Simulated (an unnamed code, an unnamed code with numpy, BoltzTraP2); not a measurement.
# Strain and the band edges of KLiBr2 (invented, CuAu-ordered zincblende type)

Wanted: volume and shear deformation potentials of KLiBr2 (invented, CuAu-ordered zincblende type), with elastic constants from the same runs. The cell was relaxed beforehand at this level; its volume lies 0.3 % over that of the starting entry.

Main program and level: unnamed code; DFT PBE, scalar-relativistic, plane waves, PAW.

This is a report of a sequence of runs, with most program output left out.

### 1. Starting point

It takes space group P-4m2 (No. 115, tetragonal). Conventional cell: a = 4.598 Å, b = 4.598 Å, c = 6.901 Å, α = 90.00°, β = 90.00°, γ = 90.00°. Li has 4 Br at 2.63 Å nearest. K has 4 Br at 3.16 Å nearest. Nearest to Br lie 2 Li at 2.63 Å and 2 K at 3.16 Å. Farther neighbours and most contacts between anions are not listed.

### 2. Tighter thresholds

The runs that follow take small differences, which need a base closer to rest than an ordinary relaxation gives.

File input.yaml:

```yaml
crystal:
  lattice:
    - [4.5982090835, 0.0, 0.0]
    - [0.0, 4.5982090835, 0.0]
    - [0.0, 0.0, 6.9006520584]
  atoms:
    - { symbol: Li, position: [0.0, 0.0, 0.0] }
    - { symbol: K, position: [0.5, 0.5, 0.5] }
    - { symbol: Br, position: [0.0, 0.5, 0.1851791756] }
    - { symbol: Br, position: [0.5, 0.0, 0.8148208244] }
kpoints:
  mp_grid: { grid: [6, 6, 4] }
hamiltonian:
  xc: pbe
scf:
  occupations: { method: fixed }
output:
  forces: true
  stress: true
  eigenvalues: true
  write_density: true
  write_potential: true
  elf: true
  volumetric_format: npy
relax:
  adjacent_minimum: "off"
  f_tol: 0.001
  max_steps: 60
  cell: { stress_tol: 0.01 }
```

Launch:

```
> dft run input.yaml --threads 2 --pin off --max-ram 5120MiB --backend cpu --events-out ev --progress --plain --runs-dir out
```

Elapsed: 16 s, on 2 threads of AMD EPYC 7R43, shared host; peak memory 0.45 GiB.

Little changed from the start: no atom moved by 0.005 Å and no cell edge by 0.1 %.

Numbers from this step:

```
free energy                         : -7315.1716 eV
pressure                            : -9.31e-4 GPa
energy per atom                     : -1828.7929 eV
volume per atom                     : 36.45 Å³
VBM k                               : 0, 0, -0.5
CBM k                               : 0, 0, 0
gap on the ground-state mesh        : 4.098 eV
direct gap on the ground-state mesh : 4.131 eV
```

### 3. Effective masses

Central differences along 13 directions give the curvature at each extremum. Two step lengths are used, which the caption names.

File input.yaml:

```yaml
crystal:
  lattice:
    - [4.5976434986, 0.0, 0.0]
    - [0.0, 4.5976434986, 0.0]
    - [0.0, 0.0, 6.8981623167]
  atoms:
    - { symbol: Li, position: [0.0, 0.0, 0.0] }
    - { symbol: K, position: [0.5, 0.5, 0.5] }
    - { symbol: Br, position: [0.0, 0.5, 0.184871845] }
    - { symbol: Br, position: [0.5, 0.0, 0.815128155] }
kpoints:
  mp_grid: { grid: [6, 6, 4] }
hamiltonian:
  xc: pbe
scf:
  occupations: { method: gaussian, width: 0.01 }
  n_extra_bands: 10
output:
  eigenvalues: true
  eigenstates:
    kpoints:
      - [0.0, 0.0, 0.0]
      - [0.005853902, 0.0, 0.0]
      - [0.0, 0.005853902, 0.0]
      - [0.0, 0.0, 0.008783013]
      - [0.004139333, 0.004139333, 0.0]
      - [0.004139333, -0.004139333, 0.0]
      - [0.004139333, 0.0, 0.006210528]
      - [0.004139333, 0.0, -0.006210528]
      [... 151 more points cut here ...]
checkpoint:
  read: start.run
  write: ck
  compress: false
  write_wavefunctions: false
  write_every: 100000
```

The job ended after 28 s (2 threads; peak memory 0.57 GiB).

This step gave:

```
free energy                         : -7315.1718 eV
gap                                 : 4.097 eV
gap on the ground-state mesh        : 4.097 eV
direct gap on the ground-state mesh : 4.130 eV
least direct gap at the extrema     : 4.130 eV
```

Principal masses from central differences at 0.008 and 0.03 1/Å; none where several bands meet, where no mass tensor could be fitted or where the gap at the point is too small for a parabola. Band extrema:

| band | point | k1 | k2 | k3 | valleys in the zone | degeneracy | E - E_VBM (eV) | direct gap there (eV) | m1 (m_e) | m2 (m_e) | m3 (m_e) | DOS mass of one valley (m_e) | conductivity mass (m_e) | non-parabolicity (1/eV) |
| --- | --- | --- | --- | --- | --- | --- | --- | --- | --- | --- | --- | --- | --- | --- |
| conduction | Γ | 0 | 0 | 0 | 1 | 1 | 4.097 | 4.13 | 0.443 | 0.469 | 0.469 | 0.46 | 0.46 | - |
| valence | Z | 0 | 0 | -0.5 | 1 | 2 | 0 | 5.182 | - | - | - | - | - | - |
| valence | Γ-M 0.50 | 0.2502 | 0.2502 | 0 | 4 | 1 | -0.0293 | 5.375 | 6.67 | 8.02 | 9.38 | 7.95 | 7.87 | - |

The refined gap is 4.097 eV, within a few meV of the value on the ground-state mesh.

### 4. Strained cell: uniform, +0.5 %

Uniform scaling of the cell gives the volume potentials and the stiffness against it.

The cell differs from the one that the last finished run ended in (a 4.598 → 4.621 Å, b 4.598 → 4.621 Å, c 6.898 → 6.933 Å).

File input.yaml:

```yaml
crystal:
  lattice:
    - [4.6206317161, 0.0, 0.0]
    - [0.0, 4.6206317161, 0.0]
    - [0.0, 0.0, 6.9326531283]
  atoms:
    - { symbol: Li, position: [0.0, 0.0, 0.0] }
    - { symbol: K, position: [0.5, 0.5, 0.5] }
    - { symbol: Br, position: [0.0, 0.5, 0.184871845] }
    - { symbol: Br, position: [0.5, 0.0, 0.815128155] }
kpoints:
  mp_grid: { grid: [4, 4, 4] }
hamiltonian:
  xc: pbe
scf:
  occupations: { method: gaussian, width: 0.01 }
  n_extra_bands: 8
output:
  forces: true
  stress: true
  eigenvalues: true
  eigenstates: { kpoints: [[0.0, 0.0, 0.0], [0.0, 0.0, 0.5]] }
  write_potential: true
  volumetric_format: npy
relax:
  adjacent_minimum: "off"
  f_tol: 0.002
  max_steps: 30
```

Wall time 6.5 s (2 threads); peak memory 0.43 GiB; 12 s of CPU time.

Hardly anything moved in the relaxation; the energy changed by under 0.2 meV an atom.

A gap read on the k-mesh alone can miss the band edges.

From the run's Fermi level; bands 1 to 13 are filled. Levels at the listed points:

| k1 | k2 | k3 | band 11 (eV) | band 12 (eV) | band 13 (eV) | band 14 (eV) | band 15 (eV) | band 16 (eV) |
| --- | --- | --- | --- | --- | --- | --- | --- | --- |
| 0 | 0 | 0 | -2.256 | -2.07 | -2.07 | 2.039 | 3.531 | 5.146 |
| 0 | 0 | 0.5 | -2.607 | -2.039 | -2.039 | 3.116 | 3.632 | 4.774 |

The pressure is -0.19 GPa.

### 5. Strained cell: uniform, -0.5 %

The opposite sign, so that central differences cancel the even orders.

The cell differs from the one that the last finished run ended in (a 4.621 → 4.575 Å, b 4.621 → 4.575 Å, c 6.933 → 6.864 Å).

Changes to input.yaml since step 4:

```diff
@@ -2,5 +2,5 @@
   lattice:
-    - [4.6206317161, 0.0, 0.0]
-    - [0.0, 4.6206317161, 0.0]
-    - [0.0, 0.0, 6.9326531283]
+    - [4.5746552811, 0.0, 0.0]
+    - [0.0, 4.5746552811, 0.0]
+    - [0.0, 0.0, 6.8636715051]
   atoms:
```

The job ended after 6 s (2 threads; peak memory 0.42 GiB).

No atom moved by 0.005 Å in the relaxation.

From the run's Fermi level; bands 1 to 13 are filled. Levels at the listed points:

| k1 | k2 | k3 | band 11 (eV) | band 12 (eV) | band 13 (eV) | band 14 (eV) | band 15 (eV) | band 16 (eV) |
| --- | --- | --- | --- | --- | --- | --- | --- | --- |
| 0 | 0 | 0 | -2.287 | -2.094 | -2.094 | 2.058 | 3.501 | 5.139 |
| 0 | 0 | 0.5 | -2.655 | -2.059 | -2.059 | 3.152 | 3.691 | 4.746 |

The pressure is 0.21 GPa.

### 6. Strained cell: along x, +0.5 %

A stretch along x gives the potentials and stresses for that axis.

The cell differs from the one that the last finished run ended in (a 4.575 → 4.621 Å, b 4.575 → 4.598 Å, c 6.864 → 6.898 Å).

Changes to input.yaml since step 5:

```diff
@@ -2,5 +2,5 @@
   lattice:
-    - [4.5746552811, 0.0, 0.0]
-    - [0.0, 4.5746552811, 0.0]
-    - [0.0, 0.0, 6.8636715051]
+    - [4.6206317161, 0.0, 0.0]
+    - [0.0, 4.5976434986, 0.0]
+    - [0.0, 0.0, 6.8981623167]
   atoms:
```

The job ended after 13 s (2 threads; peak memory 0.44 GiB).

Hardly anything moved in the relaxation; the energy changed by under 0.2 meV an atom.

From the run's Fermi level; bands 1 to 13 are filled. Levels at the listed points:

| k1 | k2 | k3 | band 11 (eV) | band 12 (eV) | band 13 (eV) | band 14 (eV) | band 15 (eV) | band 16 (eV) |
| --- | --- | --- | --- | --- | --- | --- | --- | --- |
| 0 | 0 | 0 | -2.27 | -2.092 | -2.074 | 2.042 | 3.518 | 5.141 |
| 0 | 0 | 0.5 | -2.627 | -2.059 | -2.042 | 3.129 | 3.65 | 4.769 |

### 7. Strained cell: along x, -0.5 %

The same strain reversed: the difference of the two runs gives the linear term.

The cell differs from the one that the last finished run ended in (a 4.621 → 4.575 Å).

Changes to input.yaml since step 6:

```diff
@@ -2,3 +2,3 @@
   lattice:
-    - [4.6206317161, 0.0, 0.0]
+    - [4.5746552811, 0.0, 0.0]
     - [0.0, 4.5976434986, 0.0]
```

It took 12 s on 2 threads; peak memory 0.44 GiB.

No atom moved by 0.005 Å in the relaxation.

From the run's Fermi level; bands 1 to 13 are filled. Levels at the listed points:

| k1 | k2 | k3 | band 11 (eV) | band 12 (eV) | band 13 (eV) | band 14 (eV) | band 15 (eV) | band 16 (eV) |
| --- | --- | --- | --- | --- | --- | --- | --- | --- |
| 0 | 0 | 0 | -2.28 | -2.096 | -2.081 | 2.047 | 3.507 | 5.137 |
| 0 | 0 | 0.5 | -2.642 | -2.062 | -2.047 | 3.131 | 3.665 | 4.745 |

### 8. Strained cell: along z, +0.5 %

A stretch along z gives the potentials and stresses for that axis.

The cell differs from the one that the last finished run ended in (a 4.575 → 4.598 Å, c 6.898 → 6.933 Å).

Changes to input.yaml since step 7:

```diff
@@ -2,5 +2,5 @@
   lattice:
-    - [4.5746552811, 0.0, 0.0]
+    - [4.5976434986, 0.0, 0.0]
     - [0.0, 4.5976434986, 0.0]
-    - [0.0, 0.0, 6.8981623167]
+    - [0.0, 0.0, 6.9326531283]
   atoms:
```

The job ended after 7.4 s (2 threads; peak memory 0.43 GiB).

From the run's Fermi level; bands 1 to 13 are filled. Levels at the listed points:

| k1 | k2 | k3 | band 11 (eV) | band 12 (eV) | band 13 (eV) | band 14 (eV) | band 15 (eV) | band 16 (eV) |
| --- | --- | --- | --- | --- | --- | --- | --- | --- |
| 0 | 0 | 0 | -2.267 | -2.076 | -2.076 | 2.044 | 3.519 | 5.141 |
| 0 | 0 | 0.5 | -2.622 | -2.044 | -2.044 | 3.117 | 3.647 | 4.751 |

### 9. Strained cell: along z, -0.5 %

The cell differs from the one that the last finished run ended in (c 6.933 → 6.864 Å).

Changes to input.yaml since step 8:

```diff
@@ -4,3 +4,3 @@
     - [0.0, 4.5976434986, 0.0]
-    - [0.0, 0.0, 6.9326531283]
+    - [0.0, 0.0, 6.8636715051]
   atoms:
```

Run time: 6.7 s. Hardware: 2 threads; peak memory 0.41 GiB.

From the run's Fermi level; bands 1 to 13 are filled. Levels at the listed points:

| k1 | k2 | k3 | band 11 (eV) | band 12 (eV) | band 13 (eV) | band 14 (eV) | band 15 (eV) | band 16 (eV) |
| --- | --- | --- | --- | --- | --- | --- | --- | --- |
| 0 | 0 | 0 | -2.276 | -2.087 | -2.087 | 2.054 | 3.513 | 5.144 |
| 0 | 0 | 0.5 | -2.639 | -2.054 | -2.054 | 3.151 | 3.677 | 4.77 |

### 10. Deformation potentials

Levels of different cells share no zero. Differences between bands need none; single edges are taken against the potential at the nuclei and a deep semicore band.

This step: DFT PBE, scalar-relativistic, plane waves, PAW (unnamed code with numpy post-processing).

This step gave:

```yaml
modulus_for_uniform_scaling_voigt: 13.3 GPa
conduction_volume_potential: 1.576 eV, from the deepest semicore band
valence_volume_potential: 2.863 eV, from the deepest semicore band
longitudinal_constants: 18.4, 18.4, 18 GPa, along x, y and z of the run's Cartesian frame, ions relaxed
effective_acoustic_potentials: 1.57, 2.99 eV, electrons and holes, as the scattering model takes them: the volume part, with a shear part where a uniaxial potential or b and d were obtained; below cubic symmetry the r.m.s. over the strain directions that were run, each counted once
bulk_modulus: 12.9 GPa
volume_deformation_potential_of_the_gap: -1.287 eV, dE_gap/dlnV
pressure_coefficient_of_the_gap: 77 meV/GPa
```

Central differences at +-0.005; hydro per unit volume strain; mean over a degenerate set; potential at the nuclei: smooth potential under a Gaussian of 0.2 Å, mean over atoms; neither reference gives absolute potentials. Deformation, by row:

| strain | band | point | kx (Å⁻¹) | ky (Å⁻¹) | kz (Å⁻¹) | dE/d(strain), from the electrostatic potential at the nuclei (eV) | the same from the deepest semicore band (eV) | lowest branch less the mean (eV) | highest branch less the mean (eV) |
| --- | --- | --- | --- | --- | --- | --- | --- | --- | --- |
| hydro | conduction | Γ | 0 | 0 | 0 | -0.338 | 1.576 | - | - |
| hydro | valence | Z | 0 | 0 | -0.455 | 0.949 | 2.863 | 0 | 0 |
| xx | conduction | Γ | 0 | 0 | 0 | -0.171 | 2.185 | - | - |
| xx | valence | Z | 0 | 0 | -0.455 | 0.729 | 3.085 | -1.551 | 1.551 |
| zz | conduction | Γ | 0 | 0 | 0 | -0.652 | 0.425 | - | - |
| zz | valence | Z | 0 | 0 | -0.455 | 1.367 | 2.444 | 0 | 0 |

One per cent more volume, by uniform scaling, moves the gap of 4.10 eV by -13 meV.

### 11. Outcome

```json
{"modulus for uniform scaling (Voigt)": "13.3 GPa", "conduction volume potential": "1.576 eV, from the deepest semicore band", "valence volume potential": "2.863 eV, from the deepest semicore band", "longitudinal constants": "18.4, 18.4, 18 GPa, along x, y and z of the run's Cartesian frame, ions relaxed", "effective acoustic potentials": "1.57, 2.99 eV, electrons and holes, as the scattering model takes them: the volume part, with a shear part where a uniaxial potential or b and d were obtained; below cubic symmetry the r.m.s. over the strain directions that were run, each counted once", "bulk modulus": "12.9 GPa", "volume deformation potential of the gap": "-1.287 eV, dE_gap/dlnV", "pressure coefficient of the gap": "77 meV/GPa"}
```

**Reading.** The gap changes by -1.29 eV per unit of uniform volume strain, and by 77 meV per GPa of hydrostatic pressure. Uniform shrinking of the cell opens the gap. Pressure strains the axes unevenly, so the pressure coefficient follows from the strain along each axis and is not the volume potential over the bulk modulus. Differences between bands need no reference. Shifts of a single edge depend on the reference, and neither one used here is absolute. Spin–orbit coupling is left out, which can shift and split bands of the heavier elements. The structure was built on a prototype and is not known to exist; its stability against other structures was not tested. Below cubic symmetry pressure strains the axes unequally, so the pressure coefficient is built from the potentials along the axes and differs from −a/B.

[Launcher and loader lines and one remark on files are left out of these logs.]

[Logs are printed without paths, hosts, clocks, repeated set-up lines and the standing remarks that a program may print on its own settings, such as how far it seeks lower states.]

[Hosts, paths, dates, database ids (printed as entryN), source tags and the programs' standing remarks are cut or masked in the printed files.]
